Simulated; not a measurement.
**1 ML Cr on Cu(111), hcp site, 2 substrate layers: parallel and opposed starts**

Wanted: the moments of 1 ML Cr on Cu(111), hcp site, 2 substrate layers and the energy of each order that was tried.

Method: PBE; plane-wave spin-polarised DFT, collinear, PAW, self-consistent single point; PAW set soft_1.

## Step 1: Set-up

The cell holds 3 atoms: 2 Cu and 1 Cr. Its edges and angles: a = 2.556 Å, b = 2.556 Å, c = 18.177 Å, α = 90.0°, β = 90.0°, γ = 120.0°. pseudomorphic film on the measured substrate lattice, hard-sphere layer spacings, unrelaxed, 14 A of vacuum. Vacuum lies along c.

## Step 2: Order 1, typed as ferro +

The density is converged from the given moments; the state reached depends on that start.

All moments start parallel, the simplest order.

Contents of input.yaml:

```yaml
crystal:
  lattice:
    - [2.556191, 0.0, 0.0]
    - [-1.278096, 2.213726, 0.0]
    - [0.0, 0.0, 18.176575]
  atoms:
    - { symbol: Cu, position: [0.0, 0.0, 0.385111] }
    - { symbol: Cu, position: [0.666667, 0.333333, 0.499936] }
    - { symbol: Cr, position: [0.0, 0.0, 0.614889], spin: 2.5 }
magnetization:
  spin_polarized: true
kpoints:
  mp_grid: { grid: [16, 16, 1] }
hamiltonian:
  xc: pbe
  pseudopotentials: { kind: paw, paw: { folder: soft_1 } }
scf:
  occupations: { method: fermi_dirac, width: 0.1 }
checkpoint:
  write: ground.run
  compress: false
  write_wavefunctions: false
  write_every: 100000
```

Run with:

```bash
$ dft run input.yaml --threads 4 --pin off --max-ram 8192MiB --backend cpu --events-out ev --progress --plain --runs-dir out
```

Numbers of over 12 decimals in the logs are rounded to 6 here.

The log of the run:

```text
Warning: the atoms were moved onto the symmetric positions of the space group found under crystal.symmetry.tolerance 1.0e-5 (fractional; no operation is sought that the atoms, as they stand in a round, miss by more than twice it, and no atom is moved by as much as it), and the run uses the moved positions. Before a round's move an operation carried an atom to 1.70e-6 Å from where it should land, the largest such dist [...]
Engine: dft, aarch64-unknown-linux-gnu
Pseudopotentials: kind: paw
Pseudopotential: Cu, paw, valence charge 19, recommended cutoff 420 eV (normal), soft_1/Cu.paw
Pseudopotential: Cr, paw, valence charge 14, recommended cutoff 420 eV (normal), soft_1/Cr.paw
Functional definition: PBE
  parameter kappa = 0.804
  parameter beta = 0.066725
  exchange = pbe_x(kappa = kappa, mu = beta*pi^2/3)
  correlation = pbe_c(beta = beta)
Crystal: 3 atoms, lattice volume = 102.856 Å³
Basis set: ecut = 420 eV, 2047 PW (Γ)
Bands: 33, of which v1, the nominal top of the filled ones, is band 26 counted from 1 (25 counted from 0)
Symmetry: 6 space group operations
Space group: P3m1 (ITA 156), of the structure as read, at distance tolerance 4.7e-5 Å
Magnetic group: BNS 156.49 (UNI 1279), of the structure as read, at distance tolerance 4.7e-5 Å
k-points: 30 of 256 (time reversal used)
Non-local potential: Cu, projectors of the file, l = 0: 3, l = 1: 2, l = 2: 3, l = 3: 1
Non-local potential: Cr, projectors of the file, l = 0: 3, l = 1: 2, l = 2: 3, l = 3: 1
PAW form: soft (Blöchl's): semilocal exchange-correlation on the pseudo side does not see the compensation charge
PAW one-centre angular grid: Cu, 590 points (default); XC on 64 Gauss nodes
PAW one-centre angular grid: Cr, 590 points (default); XC on 64 Gauss nodes
Initial density: superposition of atomic densities (neutral atoms: chi_scale 0, normalization atom)
Starting moments: Σ|m| = 2.5 μB on 1 of 3 sites
Initial wavefunctions: pseudopotential atomic-orbital guess
Functional: x = pbe(κ = 0.804, μ = 0.219515), c = pbe(β = 0.066725)
SCF iter   1: F=—  HF=-16630.380394 eV  |F-HF|=—  |Δ(HF+E_count)|=         —  Δρ=1.12e-1 (↑1.12e-1 ↓9.78e-2)  dr2=3.69e1  dr2_m=2.66e0  M=0.561 μB ∫|m|=0.577 μB  β_m=0.30  ethr=3.10e-3  ⟨swp⟩=7.9  Hψ=9014  notcnv=0
Mixer restart at iter 1: flushing history
preconditioner: auto → LDOS  [metal: Δε(μ)=0.008 eV  Ē_g=5.932 eV  σ=0.100 eV  W_gap=0.02  n_scr=14 (ndim 8)  ℏωp=19.4 eV  f_vac=0.580  D(μ)=3.91/eV (n_scr^D=14)]
spin=Collinear: LDOS preconditioning applied to the charge; magnetization (m = ρ↑ − ρ↓) channel mixes plain (no charge-response kernel on spin).
SCF iter   2: F=—  HF=-16626.757164 eV  |F-HF|=—  |Δ(HF+E_count)|=    3.62e0  Δρ=3.91e-2 (↑3.43e-2 ↓3.91e-2)  dr2=1.06e1  dr2_m=9.19e-1  M=0.764 μB ∫|m|=0.772 μB  β_m=0.35  ethr=3.10e-3  ⟨swp⟩=3.0  Hψ=4783  notcnv=0  defer=15
SCF iter   3: F=—  HF=-16626.369902 eV  |F-HF|=—  |Δ(HF+E_count)|=   3.87e-1  Δρ=4.14e-2 (↑3.39e-2 ↓4.14e-2)  dr2=7.54e0  dr2_m=3.50e-1  M=0.682 μB ∫|m|=0.693 μB  β_m=0.36  ethr=3.10e-3  ⟨swp⟩=2.0  Hψ=3597  notcnv=0  defer=24
SCF iter   4: F=—  HF=-16626.005520 eV  |F-HF|=—  |Δ(HF+E_count)|=   3.64e-1  Δρ=1.57e-2 (↑9.02e-3 ↓1.57e-2)  dr2=1.81e0  dr2_m=3.66e-2  M=0.556 μB ∫|m|=0.568 μB  β_m=0.44  ethr=3.10e-3  ⟨swp⟩=2.0  Hψ=3108  notcnv=0  defer=24
SCF iter   5: F=—  HF=-16626.017121 eV  |F-HF|=—  |Δ(HF+E_count)|=   1.16e-2  Δρ=6.37e-3 (↑5.64e-3 ↓6.37e-3)  dr2=1.09e-1  dr2_m=2.01e-3  M=0.351 μB ∫|m|=0.362 μB  β_m=0.44  ethr=3.10e-3  ⟨swp⟩=2.0  Hψ=2767  notcnv=0  defer=16
SCF iter   6: F=—  HF=-16626.020350 eV  |F-HF|=—  |Δ(HF+E_count)|=   3.23e-3  Δρ=2.91e-3 (↑2.48e-3 ↓2.91e-3)  dr2=1.23e-2  dr2_m=2.96e-3  M=0.301 μB ∫|m|=0.312 μB  β_m=0.54  ethr=2.09e-4  ⟨swp⟩=2.1  Hψ=3244  notcnv=0  defer=16
SCF iter   7: F=—  HF=-16626.029390 eV  |F-HF|=—  |Δ(HF+E_count)|=   9.04e-3  Δρ=2.12e-3 (↑2.12e-3 ↓1.96e-3)  dr2=3.14e-3  dr2_m=3.13e-3  M=0.262 μB ∫|m|=0.270 μB  β_m=0.77  ethr=2.36e-5  ⟨swp⟩=2.4  Hψ=3327  notcnv=0  defer=16
SCF iter   8: F=—  HF=-16626.031981 eV  |F-HF|=—  |Δ(HF+E_count)|=   2.59e-3  Δρ=1.35e-3 (↑1.27e-3 ↓1.35e-3)  dr2=3.31e-3  dr2_m=1.42e-3  M=0.176 μB ∫|m|=0.181 μB  β_m=0.67  ethr=6.04e-6  ⟨swp⟩=2.2  Hψ=3313  notcnv=0  defer=16
SCF iter   9: F=—  HF=-16626.031305 eV  |F-HF|=—  |Δ(HF+E_count)|=   6.75e-4  Δρ=7.32e-4 (↑7.32e-4 ↓6.58e-4)  dr2=1.01e-3  dr2_m=3.93e-4  M=0.101 μB ∫|m|=0.104 μB  β_m=0.80  ethr=6.04e-6  ⟨swp⟩=2.0  Hψ=3129  notcnv=0  defer=16
SCF iter  10: F=—  HF=-16626.031845 eV  |F-HF|=—  |Δ(HF+E_count)|=   5.40e-4  Δρ=2.06e-4 (↑2.06e-4 ↓1.84e-4)  dr2=2.34e-4  dr2_m=3.70e-6  M=0.007 μB ∫|m|=0.007 μB  β_m=0.83  ethr=1.95e-6  ⟨swp⟩=2.5  Hψ=3807  notcnv=0  defer=16
SCF iter  11: F=—  HF=-16626.031918 eV  |F-HF|=—  |Δ(HF+E_count)|=   7.33e-5  Δρ=1.00e-4 (↑1.00e-4 ↓9.30e-5)  dr2=7.63e-5  dr2_m=6.84e-7  M=0.008 μB ∫|m|=0.008 μB  β_m=0.84  ethr=4.51e-7  ⟨swp⟩=2.1  Hψ=3062  notcnv=0  defer=16
SCF iter  12: F=—  HF=-16626.031923 eV  |F-HF|=—  |Δ(HF+E_count)|=   5.21e-6  Δρ=1.01e-4 (↑9.99e-5 ↓1.01e-4)  dr2=2.56e-5  dr2_m=4.32e-7  M=0.006 μB ∫|m|=0.006 μB  β_m=0.73  ethr=1.47e-7  ⟨swp⟩=2.0  Hψ=2793  notcnv=0  defer=16
SCF iter  13: F=—  HF=-16626.031922 eV  |F-HF|=—  |Δ(HF+E_count)|=   1.46e-6  Δρ=7.65e-5 (↑7.63e-5 ↓7.65e-5)  dr2=1.53e-5  dr2_m=1.11e-7  M=0.004 μB ∫|m|=0.004 μB  β_m=0.57  ethr=4.92e-8  ⟨swp⟩=2.4  Hψ=3691  notcnv=0  defer=16
SCF iter  14: F=—  HF=-16626.031922 eV  |F-HF|=—  |Δ(HF+E_count)|=   2.82e-7  Δρ=2.82e-5 (↑2.63e-5 ↓2.82e-5)  dr2=2.02e-6  dr2_m=6.33e-8  M=0.002 μB ∫|m|=0.002 μB  β_m=0.59  ethr=2.94e-8  ⟨swp⟩=2.0  Hψ=2607  notcnv=0  defer=16
SCF iter  15: F=—  HF=-16626.031922 eV  |F-HF|=—  |Δ(HF+E_count)|=   2.33e-7  Δρ=5.17e-6 (↑3.74e-6 ↓5.17e-6)  dr2=6.48e-8  dr2_m=5.63e-9  M=0.001 μB ∫|m|=0.001 μB  β_m=0.63  ethr=3.88e-9  ⟨swp⟩=2.1  Hψ=3063  notcnv=0  defer=16
SCF iter  16: F=—  HF=-16626.031922 eV  |F-HF|=—  |Δ(HF+E_count)|=   1.11e-7  Δρ=2.29e-6 (↑2.18e-6 ↓2.29e-6)  dr2=7.80e-9  dr2_m=3.30e-9  M=0.000 μB ∫|m|=0.000 μB  β_m=0.81  ethr=1.25e-10  ⟨swp⟩=2.1  Hψ=3233  notcnv=0  defer=16
SCF iter  17: F=—  HF=-16626.031922 eV  |F-HF|=—  |Δ(HF+E_count)|=   8.62e-9  Δρ=1.07e-6 (↑1.07e-6 ↓9.52e-7)  dr2=2.55e-9  dr2_m=2.64e-10  M=-0.000 μB ∫|m|=0.000 μB  β_m=0.74  ethr=1.50e-11  ⟨swp⟩=2.4  Hψ=3545  notcnv=0  defer=16
SCF iter  18: F=-16626.031922 eV  HF=-16626.031922 eV  |F-HF|=1.18e-9  |Δ(HF+E_count)|=  7.28e-10  Δρ=5.91e-7 (↑5.91e-7 ↓4.13e-7)  dr2=1.30e-9  dr2_m=4.17e-11  M=-0.000 μB ∫|m|=0.000 μB  ethr=4.90e-12  ⟨swp⟩=1.0  Hψ=5315  notcnv=0
SCF 1 converged in 18 iterations: F = -16626.031922 eV  dr2 = 1.30e-9
  greatest PAW one-centre occupation: 1.000 electrons in one spin orbital (limit 2), on the Cr atom at site 2 (counted from 0), in its partial waves of l = 0
WARN: the starting moments were not kept: the SCF closed with an absolute magnetisation of 8.3e-5 μB, where they sum to 2.5 μB in size (1 site). That is at most 0.1 of that sum. Measured as dr2_m measures the in/out step, that magnetisation stands 5.6e-9 eV from none, at or under the dr2_threshold of 1.0e-7 eV: it is no larger than a step whose dr2_m would equal this threshold. The system may hold no moment; this SCF [...]
SCF converged after 18 iterations
Magnetization: -0.0001 μB (26.0000 up, 26.0000 down)
Absolute magnetization: 0.0001 μB (∫|ρ↑−ρ↓|, with the PAW one-centre terms)
Spin contamination: 0.0000 ħ² per cell (⟨S²⟩ above its minimum at these occupations)
Per-site moments (μB) at R_I (Å): [(-4.377365534811837e-7, 1.054429), (-3.8049965800934674e-6, 1.054429), (-6.923007323566238e-5, 1.054429)]
Free energy (F): -16626.031922 eV
Harris-Foulkes:  -16626.031922 eV  (|F-HF|=1.18e-9)
Internal energy: -16625.931857 eV  (E = F + TS)
E sigma→0 (E₀):  -16625.981889 eV
Entropy (-TS):   -0.100065 eV (-33.355 meV/atom)
Fermi energy:    2.752201 eV
--- Per-component energies (eV) ---
  E_band       = -1621.138675
  E_kinetic    = 823.476746
  E_local      = -70862.041464  (includes V_loc(G=0)·N_el)
  E_nonlocal   = 1824.245541
  E_hartree    = 34335.725642
  E_xc         = -251.220995
  E_vxc        = -322.017456  (∫ρ·V_xc dr)
  E_paw        = -4850.483484  (= ΣΔE_a)
  E_vpaw       = -1756.256945  (= ΣTr[D̂ρ^β])
  E_aug_tail   = 0.002547  (compensation charges beyond the density's cutoff)
  E_ewald      = 22354.363611
  E_smearing   = -0.100065  (= −TS)
  E_closure    = 0.000000  (closes the sum)
  Σ components = -16626.031922   (vs F -16626.031922, Δ=0.00e0)
```

Elapsed: 7.9 s, on 4 threads of Arm Neoverse V2, shared host; peak memory 0.45 GiB; 30 s of CPU time.

In the SCF lines HF is the Harris–Foulkes energy and dr2 the Hartree energy of the density residual, in eV; the loop may stop once dr2 is under the threshold and the program's other checks hold. Hψ counts applications of the Hamiltonian.

Site moment by atom:

```
atom  site moment (μB)
 Cu1            0.0000
 Cu2            0.0000
 Cr3           -0.0001
```

The run ends non-magnetic by the rule used here (no moment over 0.15 μB; the largest is 0.000).

## Step 3: Start 2: antiferro q=(0,1/2,0) +−

Wavevectors q are in fractions of the reciprocal vectors of the first cell as typed.

Opposed moments come next; the k mesh has the same density, so that energies compare.

The cell is doubled to 6 atoms to hold this order.

input.yaml, the sections that differ from step 2:

```yaml
crystal:
  lattice:
    - [2.556191, 0.0, 0.0]
    - [-2.556192, 4.427452, 0.0]
    - [0.0, 0.0, 18.176575]
  atoms:
    - { symbol: Cu, position: [0.0, 0.0, 0.385111] }
    - { symbol: Cu, position: [0.0, 0.5, 0.385111] }
    - { symbol: Cu, position: [0.666667, 0.1666665, 0.499936] }
    - { symbol: Cu, position: [0.666667, 0.6666665, 0.499936] }
    - { symbol: Cr, position: [0.0, 0.0, 0.614889], spin: 2.5 }
    - { symbol: Cr, position: [0.0, 0.5, 0.614889], spin: -2.5 }
kpoints:
  mp_grid: { grid: [16, 8, 1] }
# magnetization, hamiltonian, scf, checkpoint: as in step 2
```

The log of the run:

```text
[...]
Crystal: 6 atoms, lattice volume = 205.712 Å³
Basis set: ecut = 420 eV, 4063 PW (Γ)
Bands: 66, of which v1, the nominal top of the filled ones, is band 52 counted from 1 (51 counted from 0)
Symmetry: 2 space group operations
[...]
k-points: 41 of 128 (time reversal used)
[...]
Starting moments: Σ|m| = 5 μB on 2 of 6 sites
Starting magnetic order: antiferromagnet; a translation exchanges its spin sublattices: spin-degenerate at every k-point
[...]
SCF iter   1: F=—  HF=-33260.524978 eV  |F-HF|=—  |Δ(HF+E_count)|=         —  Δρ=9.80e-2 (↑9.80e-2 ↓9.80e-2)  dr2=7.34e1  dr2_m=2.86e0  M=0.000 μB ∫|m|=2.054 μB  β_m=0.30  ethr=3.10e-3  ⟨swp⟩=8.4  Hψ=12009  notcnv=0  defer=46
[...]
SCF iter  15: F=-33252.379852 eV  HF=-33252.379852 eV  |F-HF|=1.90e-9  |Δ(HF+E_count)|=   4.89e-6  Δρ=1.20e-6 (↑1.19e-6 ↓1.20e-6)  dr2=9.08e-9  dr2_m=1.27e-9  M=0.000 μB ∫|m|=5.332 μB  ethr=3.40e-11  ⟨swp⟩=1.5  Hψ=7571  notcnv=0
SCF 1 converged in 15 iterations: F = -33252.379852 eV  dr2 = 9.08e-9
[...]
Starting moments: Σ|m| = 5 μB on 2 of 6 sites; this step starts from the density that it was given
[...]
the translation (0, 0.5, 0) carries every atom to within crystal.symmetry.tolerance of an atom of its element with the starting moment reversed, but both spin channels are solved: the run starts from a saved state that isn't shown to keep it, or this solve from the single point that its walk made first
iter 1 solved again at ethr=1.02e-11 eV; its pass at ethr=9.62e-7 eV (dr2=1.06e-8 eV) is discarded
[...]
SCF iter   4: F=—  HF=-33252.380017 eV  |F-HF|=—  |Δ(HF+E_count)|=   7.96e-2  Δρ=3.21e-4 (↑3.21e-4 ↓3.21e-4)  dr2=3.60e-3  dr2_m=2.46e-5  M=0.000 μB ∫|m|=5.306 μB  ethr=9.62e-7  ⟨swp⟩=1.0  Hψ=16834  notcnv=0
an SCF towards the filling of the open d shells in which the orbitals that avoid the neighbouring atoms hold both spins ahead of the others, with the run's symmetry operations kept and the antiferromagnet's anti-translation given up, reached no lower state that the run goes on to. This is no proof of a minimum
SCF converged after 15 iterations
Magnetization: 0.0000 μB (52.0000 up, 52.0000 down)
Absolute magnetization: 5.3611 μB (∫|ρ↑−ρ↓|, with the PAW one-centre terms)
[...]
Per-site moments (μB) at R_I (Å): [(0.00398434, 1.054429), (-0.00398434, 1.054429), (0.017215, 1.054429), (-0.017215, 1.054429), (2.306424, 1.054429), (-2.306424, 1.054429)]
Free energy (F): -33252.379852 eV
[...]
Internal energy: -33252.212328 eV  (E = F + TS)
E sigma→0 (E₀):  -33252.296090 eV
Entropy (-TS):   -0.167524 eV (-27.921 meV/atom)
Fermi energy:    2.879994 eV
[...]
```

It took 1.7 min on 4 threads; peak memory 2.6 GiB; 6.7 min of CPU time.

Site moment by atom:

```
atom  site moment (μB)
 Cu1              0.00
 Cu2              0.00
 Cu3              0.02
 Cu4             -0.02
 Cr5              2.31
 Cr6             -2.31
```

The run ends antiferromagnetic, with moments up to 2.31 μB, 52.7 meV an atom below the first run in free energy.

## Step 4: Energies of the orders

Lowest of the starts tried; no proof of the ground state; «order kept» is no where a typed moment turned over or fell under 0.15 μB. Ranking, by row:

```
             typed order        final state  order kept  energy over the lowest (meV an atom)  energy (meV a magnetic atom)  largest moment (μB)  net moment (μB a cell)  atoms
antiferro q=(0,1/2,0) +-  antiferromagnetic         yes                                     0                             0                2.306                       0      6
                 ferro +       non-magnetic          no                                 52.67                           158                    0                       0      3
```

## Step 5: What came out

```
lowest state found                : antiferromagnetic (typed antiferro q=(0,1/2,0) +−)
largest site moment in that state : 2.31 μB
net moment a cell in that state   : 0 μB
next state                        : non-magnetic, 158 meV a magnetic atom higher
```

In words: Of the runs that finished, the antiferromagnetic state from the start «antiferro q=(0,1/2,0) +−» lies lowest, with moments up to 2.31 μB, 158 meV a magnetic atom below the next, a non-magnetic state. That difference is the free energy gained by forming the moments at this smearing; at zero width it is larger. 1 of 2 starts lost or turned typed moments, so their energies belong to the state reached, not the one typed. A coupling run on the lowest state with moments reads a negative rotation (-200 meV a cell at q = (0.41, -0.45, 0.00) of its cell, a point of a coarse mesh), so another order, collinear or not, may lie lower; for orders in the ranking the self-consistent energies outweigh this reading.

**Limits.** Only free energies at a smearing of 0.1 eV are compared; with states at the Fermi level the differences shift at zero width. Only 2 distinct collinear end states were compared; further patterns, canted and longer-period orders are not in the ranking.

[Logs and program files are shortened in this print: banners, set-up blocks, solver, clock and traceback lines can be left out without a mark of their own.]

[Logs are printed without paths, hosts, clocks, repeated set-up lines and the standing remarks that a program may print on its own settings, such as how far it seeks lower states.]

[Hosts, paths, dates, database ids (printed as entryN), source tags and the programs' standing remarks are cut or masked in the printed files.]

[Where a cell is said to come from a database of computed structures, the database is the Materials Project.]
